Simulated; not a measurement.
# GaAs/InP: band offsets and transmission through a thin layer, part 3 of 5

Is the second crystal in GaAs/InP a barrier for electrons, for holes, or both? The lead is GaAs zinc blende(111) and the layer set into it InP zinc blende(111), on a common net of side 4.214 Å (+3.6 % and +0.0 % against typed lattice constants near PBE's). Layer spacings come from each crystal relaxed along the normal on that net, and the joins take bond lengths estimated from both crystals. The first steps treat the bulk crystals alone. r2SCAN has lattice constants of its own, so the true strain differs.

r2SCAN DFT, plane waves, PAW files (the session's first sound run).

So far, slowest decay in the lead, at its filling level (Å⁻¹): step 6 (transmission through the layer, stack GaAs 10 / InP 2 …) 0.0294.

## 7. Transmission through the layer, stack GaAs 10 / InP 4, barrier thickness 6.89 Å

Level of this step: r2SCAN DFT, plane waves, PAW files; ballistic transmission by layer matching, the first crystal as both leads.

System of this step: GaAs (10) / InP (4). The cell holds 14 atoms: 5 As, 5 Ga, 2 P and 2 In. Its edges and angles: a = 4.214 Å, b = 4.214 Å, c = 22.935 Å, α = 95.3°, β = 84.7°, γ = 120.0°. Regions: 0: GaAs, 10 atoms (5 As and 5 Ga); 1: InP, 4 atoms (2 P and 2 In). The structure's axis is c.

A thicker layer on the same net, with the same lead.

input.yaml reads:

```yaml
crystal:
  lattice:
    - [4.214, 0.0, 0.0]
    - [-2.107, 3.6494310515, 0.0]
    - [2.107, -1.2164770172, 22.8053376345]
  atoms:
    - { symbol: As, position: [0.0, 0.0, 0.0] }
    - { symbol: Ga, position: [0.3224141917, 0.6775858083, 0.0327574248] }
    - { symbol: As, position: [0.2865002731, 0.7134997269, 0.1404991808] }
    - { symbol: Ga, position: [0.6089144648, 0.3910855352, 0.1732566056] }
    - { symbol: As, position: [0.5730005461, 0.4269994539, 0.2809983616] }
    - { symbol: Ga, position: [-0.1045852621, 0.1045852621, 0.3137557864] }
    - { symbol: As, position: [-0.1404991808, 0.1404991808, 0.4214975424] }
    - { symbol: Ga, position: [0.181915011, 0.818084989, 0.4542549671] }
    - { symbol: As, position: [0.1460010923, 0.8539989077, 0.5619967232] }
    - { symbol: Ga, position: [0.468415284, 0.531584716, 0.5947541479] }
    - { symbol: P, position: [0.4340813066, 0.5659186934, 0.6977560803] }
    - { symbol: In, position: [-0.2447380723, 0.2447380723, 0.7342142168] }
    - { symbol: P, position: [-0.2821693761, 0.2821693761, 0.8465081284] }
    - { symbol: In, position: [0.0390112451, 0.9609887549, 0.8829662648] }
kpoints:
  mp_grid: { grid: [8, 8, 1] }
scf:
  occupations: { method: fermi_dirac, width: 0.02585 }
  max_iter: 120
hamiltonian:
  xc: r2scan
output:
  eigenvalues: true
  transmission:
    leads: [[4, 6]]
    kpoints: [[0.0, 0.0], [-0.0469, 0.0234]]
    e_range: [-1.63, 2.17]
    de: 0.05
  write_potential: true
  write_density: true
  volumetric_format: npy
  elf: true
```

Command:

```
$ dft run input.yaml --threads 4 --pin off --max-ram 10240MiB --backend cpu --events-out ev --progress --plain --runs-dir out
```

Numbers of over 12 decimals in the logs are rounded to 6 here.

Log:

```text
Warning: crystal.symmetry: narrowed to the stabiliser of the k-point mesh — unitary ops 6 → 2; excluded 4 operations that carry a point of the 8×8×1 mesh (shift [0, 0, 0]) off the mesh (the run samples exactly the mesh kpoints.mp_grid names, as under crystal.symmetry.detect: false, and its converged state has the mesh's symmetry, not the crystal's; ε∞, the Born charges and the force constants of a linear response (`dielectric:` by the response, `phonons.method: dfpt`) are averaged over those of the crystal's operations that the state keeps within a tolerance, where `mesh_tensors`, `unaveraged_element` or `gamma_mean_max_change_ev_ang2` stands beside them; [rest of the remark cut]
[...]
Crystal: 14 atoms, lattice volume = 350.717 Å³
Basis set: ecut = 500 eV, 8969 PW (Γ), exchange–correlation on 128×128×720 points (64 copies of the dense FFT grid, shifted against one another)
Bands: 106, of which v1, the nominal top of the filled ones, is band 88 counted from 1 (87 counted from 0)
Symmetry: 2 space group operations
k-points: 21 of 64 (time reversal used)
[...]
SCF iter   1: F=—  HF=-56021.675348 eV  |F-HF|=—  |Δ(HF+E_count)|=         —  Δρ=7.51e-3  dr2=9.89e-2  dr2_τ=3.56e-2  ethr=1.77e-3  ⟨swp⟩=6.5  Hψ=8597  notcnv=0  defer=20
[...]
SCF iter   9: F=-56021.709554 eV  HF=-56021.709554 eV  |F-HF|=4.70e-8  |Δ(HF+E_count)|=   9.49e-8  Δρ=2.37e-6  dr2=6.31e-8  dr2_τ=5.14e-10  ethr=5.68e-11  ⟨swp⟩=10.4  Hψ=8962  notcnv=0
SCF 1 converged in 9 iterations: F = -56021.709554 eV  dr2 = 6.31e-8
[...]
transmission: 9 of 64 steps passed
transmission: 13 of 64 steps passed
[...]
transmission: 64 of 64 steps passed
SCF converged after 9 iterations
Free energy (F): -56021.709554 eV
[...]
Internal energy: -56021.709546 eV  (E = F + TS)
E sigma→0 (E₀):  -56021.709550 eV
Entropy (-TS):   -0.000008 eV (-0.001 meV/atom)
Fermi energy:    6.959874 eV
[...]
--- Band table (eV; the first three rows and the last of 21) ---
  k-point 0: bands = [... 84 lower, 6.3324, 6.5953, 6.5953, 6.7663, 7.1523, 7.2984, 7.4724, 7.7805, ... 14 higher]
  k-point 1: bands = [... 84 lower, 6.0583, 6.3114, 6.4098, 6.6482, 8.2933, 8.3746, 8.4528, 8.5964, ... 14 higher]
  k-point 2: bands = [... 84 lower, 5.7119, 5.8379, 6.0737, 6.1113, 8.6378, 8.8129, 8.9004, 9.0022, ... 14 higher]
  k-point 20: bands = [... 84 lower, 5.3105, 5.5014, 5.5223, 5.6087, 8.3494, 8.4708, 8.5305, 8.6611, ... 14 higher]
--- Transmission ---
  basis      : 163 plane waves across, 32 finite elements along
  points     : 2, as listed
[...]
channels       : 0.000000e0 a spin
[...]
slowest decay  : 0.0295 /Å at (0.0000, 0.0000)
  junction   : crystal 0 to crystal 0, 8.01 to 27.61 Å
    transmission   : 0.000000e0 a spin
[...]
```

Run time: 60 s. Hardware: 4 threads of Arm Neoverse V2, shared host; peak memory 2.2 GiB.

This step gave:

* free energy: -56021.7096 eV
* Fermi energy: 6.960 eV
* potential step in the lower lead: 30.2 meV

One spin. The transmission, mean over the listed wavevectors by energy, zero at the Fermi level:

energy (eV), transmission, mean over the listed wavevectors and a bar:
```
   -1.580       0.92 ##########
   -1.380       1.55 #################
   -1.180       2.49 ###########################
   -1.030       2.78 ##############################
   -0.980       2.74 ##############################
   -0.780       2.04 ######################
   -0.580       1.92 #####################
   -0.380       1.31 ##############
   -0.180       0.36 ####
    0.020       0.00 
    0.220       0.11 #
    0.420       0.38 ####
    0.520       0.80 #########
    0.620       0.76 ########
    0.820       0.64 #######
    1.020       0.39 ####
    1.220       0.01 
    1.420       0.00 
    1.620       0.00 
    1.820       0.00 
    2.020       0.00
```

Valence density in the ca plane at fractional y = 0.105, with atoms of Ga and As within 0.2 Å of it. It is the smooth field of the valence electrons, not physical close to the nuclei.

Values in e/Å³, 6 rows by 16 columns, each cell a mean:
```
18  1  7  6  0  0  0  0  0  0  0  0  0  1  0  0
 2  0  3  3  0  0  0  0  0  1  2  0  1  0  0  0
 0  0  0  0  0  0  0  0  0  1  1  0  1  0  0  0
 0  0  0  0  0  0  0  0  0  0  0  0  0  0  0  0
 0  0  0  0  0  0  1  0  0  0  0  0  0  2  0  0
 2  0  1  1  0  0  0  0  0  0  0  0  0  3  1  1
```
Columns run along c (16.0 Å, from fractional 0.30 to 1.00 of the cell), rows up along a (4.2 Å). Atoms in or near the plane, at fractional coordinates: Ga at (0.31, 0.90), As at (0.42, 0.86).

Electrostatic potential energy in the ca plane at fractional y = 0.105, with atoms of Ga and As within 0.2 Å of it. With pseudopotentials it is smooth inside the atoms' cores, unlike the true potential.

Ten even steps from '0' (-11 eV) to '9' (11 eV), each cell a mean:
```
21389999999999998300002622871589999999999998
34799999999999998400002625993389999999999997
88999999999999998620005732771389999999999986
99999999988889999875457873112689999999999987
99999999876678998888889998767899999999999997
99999999865578998778999999887789998888999998
99999999876678998778999999876678986557899999
67899999988789998888999999876568885225899999
02689999999999999887889999887778986335899999
72279999999999999753358987667889997667899999
94279999999999998500005762114799999888999999
```
Columns run along c (16.0 Å, from fractional 0.00 to 0.70 of the cell; values clipped at the 3rd and 97th percentile), rows up along a (4.2 Å). Atoms in or near the plane, at fractional coordinates: Ga at (0.31, 0.90), As at (0.42, 0.86).

ELF in the ca plane at fractional y = 0.105, with atoms of Ga and As within 0.2 Å of it. It is the smooth field of the valence electrons, not physical close to the nuclei.

Values, 6 rows by 16 columns, each cell a mean:
```
0.06 0.48 0.45 0.49 0.31 0.06 0.15 0.06 0.09 0.21 0.22 0.40 0.61 0.30 0.31 0.59
0.21 0.46 0.54 0.56 0.31 0.03 0.04 0.02 0.13 0.19 0.19 0.59 0.78 0.66 0.14 0.30
0.47 0.21 0.55 0.67 0.24 0.23 0.34 0.08 0.10 0.21 0.23 0.59 0.76 0.70 0.10 0.06
0.50 0.06 0.20 0.30 0.28 0.57 0.69 0.28 0.09 0.21 0.18 0.36 0.69 0.44 0.17 0.33
0.46 0.14 0.36 0.38 0.29 0.60 0.74 0.37 0.11 0.22 0.08 0.09 0.24 0.21 0.34 0.61
0.20 0.41 0.63 0.69 0.25 0.35 0.59 0.24 0.09 0.21 0.11 0.10 0.23 0.17 0.38 0.57
```
Columns run along c (16.0 Å, from fractional 0.30 to 1.00 of the cell), rows up along a (4.2 Å). Atoms in or near the plane, at fractional coordinates: Ga at (0.31, 0.90), As at (0.42, 0.86).

At the listed wavevectors the lead's channels close after -0.08 eV and open again at +0.22 eV (grid energies). At +0.42 eV, 0.2 eV over the upper of these grid energies, the mean transmission is 0.38, and at -0.28 eV it is 0.81. In the worse lead the potential repeats within 30 meV, which the program flags as too much for a lead, so a field runs through the lead, as a polar stacking gives, or the lead is short.

## 8. Transmission through the layer, stack GaAs 10 / InP 6, barrier thickness 10.29 Å

System of this step: GaAs (10) / InP (6). The cell holds 16 atoms: 5 As, 5 Ga, 3 P and 3 In. Its edges and angles: a = 4.214 Å, b = 4.214 Å, c = 26.310 Å, α = 85.4°, β = 94.6°, γ = 120.0°. Regions: 0: GaAs, 10 atoms (5 As and 5 Ga); 1: InP, 6 atoms (3 P and 3 In). The structure's axis is c.

A thicker layer on the same net, with the same lead.

input.yaml reads:

```yaml
crystal:
  lattice:
    - [4.214, 0.0, 0.0]
    - [-2.107, 3.6494310515, 0.0]
    - [-2.107, 1.2164770172, 26.1976783136]
  atoms:
    - { symbol: As, position: [0.0, 0.0, 0.0] }
    - { symbol: Ga, position: [0.3428385539, 0.6571614461, 0.0285156617] }
    - { symbol: As, position: [0.3741019747, 0.6258980253, 0.1223059241] }
    - { symbol: Ga, position: [0.7169405286, 0.2830594714, 0.1508215858] }
    - { symbol: As, position: [0.7482039494, 0.2517960506, 0.2446118482] }
    - { symbol: Ga, position: [0.0910425033, -0.0910425033, 0.2731275099] }
    - { symbol: As, position: [0.1223059241, -0.1223059241, 0.3669177723] }
    - { symbol: Ga, position: [0.465144478, 0.534855522, 0.395433434] }
    - { symbol: As, position: [0.4964078988, 0.5035921012, 0.4892236964] }
    - { symbol: Ga, position: [0.8392464527, 0.1607535473, 0.5177393581] }
    - { symbol: P, position: [0.8691345191, 0.1308654809, 0.6074035572] }
    - { symbol: In, position: [0.2130469083, -0.2130469083, 0.639140725] }
    - { symbol: P, position: [0.2456312279, -0.2456312279, 0.7368936837] }
    - { symbol: In, position: [0.5895436172, 0.4104563828, 0.7686308515] }
    - { symbol: P, position: [0.6221279367, 0.3778720633, 0.8663838102] }
    - { symbol: In, position: [0.966040326, 0.033959674, 0.898120978] }
kpoints:
  mp_grid: { grid: [8, 8, 1] }
scf:
  occupations: { method: fermi_dirac, width: 0.02585 }
  max_iter: 120
hamiltonian:
  xc: r2scan
output:
  eigenvalues: true
  dos: { projected: true, e_range: [-5, 7], de: 0.05 }
  transmission:
    leads: [[4, 6]]
    kpoints: [[0.0, 0.0], [-0.0469, 0.0234]]
    e_range: [-1.63, 2.17]
    de: 0.05
  write_potential: true
  write_density: true
  volumetric_format: npy
checkpoint:
  write: b6.run
  compress: false
  write_wavefunctions: false
```

Log:

```text
[...]
Crystal: 16 atoms, lattice volume = 402.886 Å³
Basis set: ecut = 500 eV, 10277 PW (Γ), exchange–correlation on 128×128×768 points (64 copies of the dense FFT grid, shifted against one another)
Bands: 117, of which v1, the nominal top of the filled ones, is band 97 counted from 1 (96 counted from 0)
Symmetry: 2 space group operations
k-points: 21 of 64 (time reversal used)
[...]
k-point 20: bands = [... 93 lower, 5.2918, 5.3616, 5.6530, 5.7931, 8.1152, 8.3311, 8.5219, 8.7025, ... 16 higher]
--- Transmission ---
  basis      : 163 plane waves across, 36 finite elements along
  points     : 2, as listed
[...]
channels       : 0.000000e0 a spin
[...]
slowest decay  : 0.0295 /Å at (0.0000, 0.0000)
  junction   : crystal 0 to crystal 0, 8.01 to 31.00 Å
    transmission   : 0.000000e0 a spin
[...]
[key lines of the parts left out:]
SCF converged after 10 iterations
Free energy (F): -62393.444361 eV
Fermi energy:    6.944783 eV
```

The job ended after 79 s (4 threads; peak memory 2.6 GiB; 5.2 min of CPU time).

One spin. Transmission, mean over the listed wavevectors against energy, zero at the Fermi level:

```tsv
energy (eV)	transmission, mean over the listed wavevectors
-1.580	0.865
-1.380	1.63
-1.230	2.56
-1.180	2.38
-0.980	2.22
-0.880	2.44
-0.780	2.33
-0.580	1.81
-0.380	0.899
-0.180	0.264
0.020	0
0.220	0.0879
0.420	0.274
0.520	0.599
0.620	0.564
0.820	0.450
1.020	0.271
1.220	0.00662
1.420	0
1.620	0
1.820	0
2.020	0
```

At the listed wavevectors the lead's channels close after -0.08 eV and open again at +0.22 eV (grid energies). At +0.42 eV, 0.2 eV over the upper of these grid energies, the mean transmission is 0.27, and at -0.28 eV it is 0.62. In the worse lead the potential repeats within 40 meV, which the program flags as too much for a lead, so a field runs through the lead, as a polar stacking gives, or the lead is short.

## 9. Side by side

Times are for 4 threads of Arm Neoverse V2, shared host. Results by setting:

```tsv
no.	barrier thickness (Å)	potential step in the lower lead (meV)	time	memory (GiB)
1	3.5	15.6	28 s	1.6
2	6.89	30.2	60 s	2.2
3	10.29	40.5	79 s	2.6
```

The runs together. Transmission, mean over the listed wavevectors against energy, zero at the Fermi level:

```tsv
energy (eV)	3.5	6.89	10.29
-1.63	1.22	0.999	0.862
-1.48	1.87	1.17	1.06
-1.38	2.07	1.55	1.63
-1.23	2.24	2.27	2.56
-1.13	2.30	2.66	2.22
-0.98	2.39	2.74	2.22
-0.88	2.44	2.52	2.44
-0.83	2.42	2.25	2.36
-0.73	2.13	1.98	2.27
-0.58	2.24	1.92	1.81
-0.43	2.26	1.64	1.08
-0.33	1.18	0.821	0.650
-0.18	0.901	0.361	0.264
-0.08	0.384	0.264	0.171
0.02	0	0	0
0.07	0	0	0
0.22	0	0.113	0.0879
0.32	0.482	0.383	0.276
0.47	0.497	0.370	0.269
0.62	1.01	0.763	0.564
0.67	1.02	0.738	0.539
0.72	1.02	0.709	0.512
0.87	0.986	0.592	0.414
0.97	0.913	0.473	0.328
1.12	0.420	0.176	0.124
1.27	0	0	0
1.37	0	0	0
1.52	0	0	0
1.67	0	0	0
1.77	0	0	0
1.92	0	0	0
2.02	0	0	0
2.17	0	0	0
```

## 10. Aligning the bands

This step: Band offsets by the line-up of averaged potentials, r2SCAN DFT, plane waves, PAW files.

The middles of both crystals in the thickest stack are taken as bulk-like. The averaged potential there ties each bulk run's band edges to one scale.

align.yaml reads:

```yaml
offset:
  left: { bulk: { run: GaAs.run }, window: [4.503, 9.807], period: 3.2041 }
  right: { bulk: { run: InP.run }, window: [18.493, 21.921], period: 3.3923 }
  interface: { run: b6.run, axis: 3 }
```

Command:

```
$ dft align-bands align.yaml -- --threads 4 --pin off
```

Log:

```text
valence offset -0.334 eV, conduction offset +0.298 eV (right less left)
  left: levels by r2scan on the potential of r2scan; from 4.50 to 9.81 Å its average varies by 0.0615 eV and climbs by -0.0615; the bulk's density to 0.00 %
  right: levels by r2scan on the potential of r2scan; from 18.49 to 21.92 Å its average varies by 0.0760 eV and climbs by +0.0760; the bulk's density to 0.00 %
  line-up -2.3027 eV
  of the cell's run: the potential's macroscopic average varies by 0.0615 eV from 4.503 to 9.807 Å, more than 0.03 eV: the crystal is too thin there to have an interior, or the window reaches out of it, or the period is not the layers'; the potential's macroscopic average varies by 0.0760 eV from 18.493 to 21.921 Å, more than 0.03 eV: the crystal is too thin there to have an interior, or the window reaches out of it, or the period is not the layers'
```

Run time: 0.07 s. Hardware: 4 threads.

This step gave:

- valence-band offset: -0.3339 eV
- conduction-band offset: 0.2983 eV
- line-up of the mean potentials: -2.303 eV
- climb of the potential across the left window: -0.06146 eV
- climb of the potential across the right window: 0.07603 eV

The valence offset is -0.33 eV. The program warns that the averaged potential varies by up to 0.076 eV inside a window, over its limit of 0.03 eV, so these middles are not quite bulk-like. The climbs have opposite signs, a built-in field, so the offset depends on where the windows lie. By hand: the valence edge lies +1.246 eV from the mean potential in the first crystal and +3.215 eV in the second, and the means differ by -2.303 eV across the join, so the offset is (+3.215) − (+1.246) + (-2.303) = -0.334 eV.

## 11. The alignment as a diagram

This step: Band alignment, r2SCAN DFT, plane waves, PAW files.

No new run: the edges on one scale.

Band alignment, in eV, zero at the valence edge of the left side:

```tsv
	conduction bottom	valence top
GaAs (r2SCAN)	0.26	0.00
InP (r2SCAN)	0.56	-0.33
```

(Part 3 of 5 ends here.)

[Logs are printed without paths, hosts, clocks, repeated set-up lines and the standing remarks that a program may print on its own settings, such as how far it seeks lower states.]

[Hosts, paths, dates, database ids (printed as entryN), source tags and the programs' standing remarks are cut or masked in the printed files.]
